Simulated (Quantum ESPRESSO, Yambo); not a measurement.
# SnTe (puckered monolayer (GeS type)): G0W0 with Yambo, start to end, part 2 of 3

Wanted: ground state, empty states, screening and self-energy for SnTe (puckered monolayer (GeS type)).

Quantum ESPRESSO 7.5 and Yambo 5.3.0; PBE and many-body steps on it, plane waves. Known limits of the many-body steps: not at the basis limit; no spin-orbit coupling.

So far. Step 2 (Ground state): The gap is indirect, with the least direct gap 0.03 eV higher. Step 3 (Bands along the symmetry lines): The gap is 0.796 eV, −0.089 eV from the run before at this level.

**4. Empty states on the mesh, 4×4×1 mesh, 134 bands**

Level of this step: DFT, PBE, plane waves, norm-conserving pseudopotentials (Quantum ESPRESSO).

The sums over transitions need many empty states on a uniform mesh; this step solves for them.

Contents of pw.in:

```
&control
  calculation = 'nscf'
  prefix = 'x'
  outdir = 'o'
  pseudo_dir = 'pseudo'
/
&system
  ibrav = 0
  nat = 4
  ntyp = 2
  ecutwfc = 88.0
  nbnd = 134
  force_symmorphic = .true.
/
&electrons
  conv_thr = 1e-9
  electron_maxstep = 80
  diago_full_acc = .true.
  diago_thr_init = 5e-6
/
ATOMIC_SPECIES
  Sn 118.71 Sn.upf
  Te 127.6 Te.upf
CELL_PARAMETERS angstrom
  4.5966111430 0.0000000000 0.0000000000
  0.0000000000 4.5413100740 0.0000000000
  0.0000000000 0.0000000000 15.0000000000
ATOMIC_POSITIONS crystal
  Sn 0.0653112354 0.0000000000 0.5889524436
  Te 0.5346887647 0.5000000000 0.6065371855
  Sn 0.5653112354 0.5000000000 0.4110513227
  Te 0.0346887646 0.0000000000 0.3934665808
K_POINTS automatic
  4 4 1 0 0 0
```

Command:

```sh
$ OMP_NUM_THREADS=1 mpirun -n 4 pw.x -nk 4 -in pw.in > pw.out
```

The log of the run:

```text
[banner, memory and clock lines left out]
Program PWSCF v.7.5 starts

     Atomic positions and unit cell read from directory:
     o/x.save/

     Message from routine setup:
     using ibrav=0 with symmetry is DISCOURAGED, use correct ibrav instead

     G-vector sticks info

     bravais-lattice index     =            0
     lattice parameter (alat)  =       8.6863  a.u.
     unit-cell volume          =    2113.0354 (a.u.)^3
     number of atoms/cell      =            4
     number of atomic types    =            2
     number of electrons       =        92.00
     number of Kohn-Sham states=          134
     kinetic-energy cutoff     =      88.0000  Ry
     charge density cutoff     =     352.0000  Ry
     Exchange-correlation= PBE
                           (   1   4   3   4   0   0   0)

     celldm(1)=   8.686336  celldm(2)=   0.000000  celldm(3)=   0.000000
     celldm(4)=   0.000000  celldm(5)=   0.000000  celldm(6)=   0.000000

     crystal axes: (cart. coord. in units of alat)
               a(1) = (   1.000000   0.000000   0.000000 )
               a(2) = (   0.000000   0.987969   0.000000 )
               a(3) = (   0.000000   0.000000   3.263274 )

     reciprocal axes: (cart. coord. in units 2 pi/alat)
               b(1) = (  1.000000  0.000000  0.000000 )
               b(2) = (  0.000000  1.012177  0.000000 )
               b(3) = (  0.000000  0.000000  0.306441 )
     Pseudo is Norm-conserving + core correction, Zval = 22.0
     Generated using ONCVPSP code by D. R. Hamann
     Using radial grid of 1628 points,  6 beta functions with:
     Pseudo is Norm-conserving + core correction, Zval = 24.0
     Generated using ONCVPSP code by D. R. Hamann
     Using radial grid of 1294 points,  8 beta functions with:
     Sn               22.00   118.71000     Sn( 1.00)
     Te               24.00   127.60000     Te( 1.00)

      2 Sym. Ops. (no inversion) found

   Cartesian axes

     site n.     atom                  positions (alat units)
         1        Sn     tau(   1) = (   0.0653112   0.0000000   1.9219130  )
         2        Te     tau(   2) = (   0.5346888   0.4939846   1.9792968  )
         3        Sn     tau(   3) = (   0.5653112   0.4939846   1.3413729  )
         4        Te     tau(   4) = (   0.0346888   0.0000000   1.2839891  )

     number of k points=     9
                       cart. coord. in units 2pi/alat
        k(    1) = (   0.0000000   0.0000000   0.0000000), wk =   0.1250000
        k(    2) = (   0.0000000   0.2530443   0.0000000), wk =   0.2500000
        k(    3) = (   0.0000000  -0.5060887   0.0000000), wk =   0.1250000
[...]
k(    8) = (  -0.5000000   0.2530443   0.0000000), wk =   0.2500000
        k(    9) = (  -0.5000000  -0.5060887   0.0000000), wk =   0.1250000

     Dense  grid:   235645 G-vectors     FFT dimensions: (  54,  54, 180)

     The potential is recalculated from file :
     o/x.save/charge-density

     Starting wfcs are   52 randomized atomic wfcs +   82 random wfcs

     Band Structure Calculation

     End of band structure calculation

          k = 0.0000 0.0000 0.0000 ( 29457 PWs)   bands (ev):

  -157.3616-157.3615-127.6984-127.6984-107.3871-107.3870-107.3843-107.3843
  -107.3788-107.3787 -83.4765 -83.4764 -83.4754 -83.4754 -83.4612 -83.4611
   -34.6453 -34.6451 -34.6436 -34.6436 -34.6408 -34.6407 -34.6361 -34.6358
   -34.6348 -34.6344 -19.6497 -19.6381 -19.6380 -19.6347 -19.6329 -19.6311
   -19.6264 -19.6260 -19.6179 -19.6164  -9.9842  -8.9466  -4.2600  -3.5444
[...]
[... 5 further rows ...]
[...]
25.2246  25.2760  25.2875  25.3201  25.5057  25.6522

          k = 0.0000 0.2530 0.0000 ( 29432 PWs)   bands (ev):

  -157.3616-157.3615-127.6984-127.6984-107.3871-107.3870-107.3843-107.3843
  -107.3788-107.3787 -83.4765 -83.4764 -83.4754 -83.4754 -83.4611 -83.4611
[...]
[... 5 further rows ...]
[...]
24.9739  24.9810  25.2881  25.3969  25.5718  25.7776

          k = 0.0000-0.5061 0.0000 ( 29454 PWs)   bands (ev):

  -157.3616-157.3615-127.6984-127.6984-107.3871-107.3870-107.3843-107.3843
  -107.3788-107.3787 -83.4765 -83.4764 -83.4754 -83.4754 -83.4611 -83.4611
[...]
13.5708  13.5708  14.3509  14.3509  14.4475  14.4475  15.9415  15.9415
     [... 5 further rows ...]
    23.7635  23.7635  23.9703  23.9703  24.7278  24.7279  24.9363  24.9363
    25.1746  25.1746  25.4344  25.4345  25.7854  25.7855

          k = 0.2500 0.0000 0.0000 ( 29432 PWs)   bands (ev):

     [... further k-points ...]

     highest occupied, lowest unoccupied level (ev):     1.5528    2.9978

     XML data file, pseudopotentials, collected wavefunctions
```

Wall time 2 min (4 MPI ranks of Arm Neoverse V2, shared host); peak memory 1.9 GiB.

This step gave:

- gap: 1.445 eV
- k of the valence top: -0.5, 0, 0
- k of the conduction bottom: 0, -0.5, 0
- least direct gap: 1.508 eV
- k points computed: 9
- lowest point of the top converged band, above the valence top: 23.75 eV

On this mesh the gap is 1.445 eV. The earlier step found 0.885 eV, so this mesh misses an edge.

**5. Conversion and set-up**

This step: Yambo 5.3.0; conversion and set-up on PBE, plane waves, norm-conserving pseudopotentials.

The states are converted to the many-body program's format and the q mesh is built.

Command:

```sh
$ (cd o/x.save; p2y > p2y.log; mv SAVE ../..); yambo > setup.log
```

The log of the run:

```text
 Yambo, version 5.3.0

 [02] CORE Variables Setup
 =========================

  [02.01] Unit cells
  ==================

  Cell kind             :  Unknown
  Atoms in the cell     :  Sn  Te
  number of Sn atoms    :  2
  number of Te atoms    :  2

  List of atomic masses
  Mass of Sn    :  118.7100
  Mass of Te    :  127.6000

  List of atomic coordinates    : [cc]
  Sn1       :   0.56732   0.00000  16.69438  order 1
  Sn2       :   4.91048   4.29092  11.65162  order 3
  Te1       :   4.64449   4.29092  17.19284  order 2
  Te2       :   0.30132   0.00000  11.15316  order 4

  Alat factors          :   8.68634   8.58183  28.34589 [a.u.]
  Direct lattice volume :   2113.04    [a.u.]
  Direct lattice vectors:  A[ 1 ]  A[ 2 ]  A[ 3 ]
   A[ 1 ]:  1.000000  0.000000  0.000000  [iru]
   8.686336  0.000000  0.000000  [cc]
   A[ 2 ]:  0.000000  1.000000  0.000000  [iru]
   0.000000  8.581832  0.000000  [cc]
   A[ 3 ]:  0.000000  0.000000  1.000000  [iru]
    0.00000   0.00000  28.34589  [cc]

  Recip. lattice volume :  0.117390 [a.u.]
  Recip. lattice vectors:  B[ 1 ]  B[ 2 ]  B[ 3 ]
   B[ 1 ]:  1.000000  0.000000  0.000000  [iku]
   0.723341  0.000000  0.000000  [cc]
   B[ 2 ]:  0.000000  1.000000  0.000000  [iku]
   0.000000  0.732150  0.000000  [cc]
   B[ 3 ]:  0.000000  0.000000  1.000000  [iku]
   0.000000  0.000000  0.221661  [cc]

  [02.02] Symmetries
  ==================

  Inversion symmetry    : yes
  Spatial inversion     : no
  Inversion index       :  3
  K-space Time-reversal : yes
  Magnetic symmetries   : no
  Time-reversal derived K-space symmetries:   3   4
  Group table correct   : yes
  Symmetries units      :  [cc]

   [S 1]:  1.000000  0.000000  0.000000  0.000000  1.000000  0.000000  0.000000  0.000000  1.000000
   [S 2]:  1.000000  0.000000  0.000000  0.000000 -1.000000  0.000000  0.000000  0.000000  1.000000
   [S*3]: -1.000000 -0.000000 -0.000000 -0.000000 -1.000000 -0.000000 -0.000000 -0.000000 -1.000000
   [S*4]: -1.000000 -0.000000 -0.000000 -0.000000  1.000000 -0.000000 -0.000000 -0.000000 -1.000000

  [02.03] Reciprocal space
  ========================

  nG shells         :  30758
  nG charge         :  235645
  nG WFs            :   34521
  nC WFs            :  29526
  G-vecs. in first 80 shells:  [ Number ]
    1   3   5   7   9  11  15  19  23
    27   29   33   37   41   49   51   59   63
    67   75   79   83   85   93   95   99  101
[...]
355   357   361   363   367   371   373   377
  ...
  Shell energy in first 80 shells:  [ mHa ]
[...]
1733.41      1833.89      1840.30      1928.64      1930.85      1947.87      1956.49      1989.91      2101.91
    2118.53      2143.10      2198.87      2216.80      2218.10      2250.22      2251.53      2257.94      2275.86
    2339.63      2354.50      2379.07      2412.19      2436.76      2452.77      2456.69      2510.46
  ...

[...]
K_min[ 2 ] :  0.000000 -0.250000  0.000000 [rlu]
  Grid dimensions      :   4   4
  K lattice UC volume  :  0.007337 [a.u.]

  IBZ K-points                                      :   9
  BZ  K-points                                      :  16

  K/Q-points units:
  rlu = crystal or reduced units; cc = cartesian coordinates; iku = interal k-units

  K [1]          [rlu]:  0.000000  0.000000  0.000000
         WF components:  29457
  K [2]          [rlu]:  0.000000  0.250000  0.000000
         WF components:  29432
  K [3]          [rlu]:  0.000000 -0.500000  0.000000
         WF components:  29454
  K [4]          [rlu]:  0.250000  0.000000  0.000000
         WF components:  29432
  K [5]          [rlu]:  0.250000  0.250000  0.000000
         WF components:  29450
  [... 3 further k-points ...]
  K [9]          [rlu]: -0.500000 -0.500000  0.000000
         WF components:  29488

  [02.05] Energies & Occupations
  ==============================

  [X] === General ===
  [X] Electronic Temperature                        :  0.000000  0.000000 [eV K]
  [X] Bosonic    Temperature                        :  0.000000  0.000000 [eV K]
  [X] Finite Temperature mode                       : no
  [X] El. density                                   :  0.29382E+24 [cm-3]
  [X] Fermi Level                                   :  1.552757 [eV]

  [X] === Gaps and Widths ===
  [X] Conduction Band Min                           :  1.444995 [eV]
  [X] Valence Band Max                              :  0.000000 [eV]
  [X] Filled Bands                                  :   46
  [X] Empty Bands                                   :   47  134
  [X] Direct Gap                                    :  1.507537 [eV]
  [X] Direct Gap localized at k                     :   7
  [X] Indirect Gap                                  :  1.444995 [eV]
  [X] Indirect Gap between kpts                     :   7   3
  [X] Last valence band width                       :  1.514044 [eV]
  [X] 1st conduction band width                     :  1.556839 [eV]

  E @ K [1]:  [eV]
  -158.9143 -158.9143 -129.2512 -129.2511 -108.9398 -108.9398 -108.9370 -108.9370
[...]
occ @ K [1]
[...]
E @ K [2]:  [eV]
[...]
occ @ K [2]
[...]
E @ K [3]:  [eV]
[...]
occ @ K [3]
[...]
E @ K [4]:  [eV]
[...]
occ @ K [4]
[...]
E @ K [5]:  [eV]
[...]
occ @ K [5]
[...]
[... 3 further k-points ...]
  E @ K [9]:  [eV]
[...]
occ @ K [9]
[...]
0.000000  0.000000  0.000000  0.000000  0.000000  0.000000  0.000000  0.000000
   0.000000  0.000000  0.000000  0.000000  0.000000  0.000000  0.000000  0.000000

 [03] Transferred momenta grid and indexing
 ==========================================

 IBZ Q-points                                      :   9
 BZ  Q-points                                      :  16

 K/Q-points units:
 rlu = crystal or reduced units; cc = cartesian coordinates; iku = interal k-units

 Q [1]          [rlu]:  0.000000  0.000000  0.000000
 Q [2]          [rlu]:  0.000000  0.250000  0.000000
 Q [3]          [rlu]:  0.000000 -0.500000  0.000000
[...]
Q [8]          [rlu]: -0.500000  0.250000  0.000000
 Q [9]          [rlu]: -0.500000 -0.500000  0.000000

  [03.01] X indexes
  =================

   [03.01.01] Sigma indexes
   ========================

 [06] Game Over & Game summary
```

(Part 2 of 3 ends here.)

[Paths, hosts, dates, memory and timing lines, banners, echoed tables and standing remarks are left out of the program output.]

[Logs are printed without paths, hosts, clocks, repeated set-up lines and the standing remarks that a program may print on its own settings, such as how far it seeks lower states.]

[Runs of the session that timed out or met a known fault of the program may be left out.]

[Hosts, paths, dates, database ids (printed as entryN), source tags and the programs' standing remarks are cut or masked in the printed files.]
